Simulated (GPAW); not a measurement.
An input for GPAW 26.7.0 (AsP (buckled honeycomb monolayer)):

```python
import json
import numpy as np
from gpaw.mpi import world
from gpaw.response.g0w0 import G0W0

gw = G0W0('full.gpw',
    filename='gw',
    kpts=[0, 5, 8],
    bands=(3, 7),
    ecut=24,
    nbands=33,
    truncation='2D',
    integrate_gamma='sphere',
    q0_correction=True,
    frequencies={'type': 'nonlinear', 'domega0': 0.15, 'omega2': 15.0},
    eta=0.1,
    nblocksmax=True)
gw.calculate()
res = {mode: {k: v for k, v in r.items() if k != 'sigma_eskwn'}
       for mode, r in gw.all_results.items()}

if world.rank == 0:
    with open('result.json', 'w') as f:
        json.dump(res, f, default=lambda x: x.tolist())
```

```sh
mpirun -n 4 gpaw python run.py
```

The stored states that it reads are on a 12×12×1 mesh. The cell holds 2 atoms: 1 P and 1 As. Its edges and angles: a = 3.460 Å, b = 3.460 Å, c = 12.200 Å, α = 90.0°, β = 90.0°, γ = 120.0°. Vacuum lies along c.

Question: Estimate wall time and host memory on 4 MPI ranks of Arm Neoverse V1, shared host.

It took 70 s; on shared hardware allow 35 s to 2.3 min. Peak host memory was 1.7 GiB.

The screening grows as filled bands × empty bands × pairs of k points, times the square of the screening basis for the matrix.

[Paths, hosts, dates, memory and timing lines, banners, echoed tables and standing remarks are left out of the program output.]

[Logs are printed without paths, hosts, clocks, repeated set-up lines and the standing remarks that a program may print on its own settings, such as how far it seeks lower states.]

[Runs of the session that timed out or met a known fault of the program may be left out.]

[Hosts, paths, dates, database ids (printed as entryN), source tags and the programs' standing remarks are cut or masked in the printed files.]
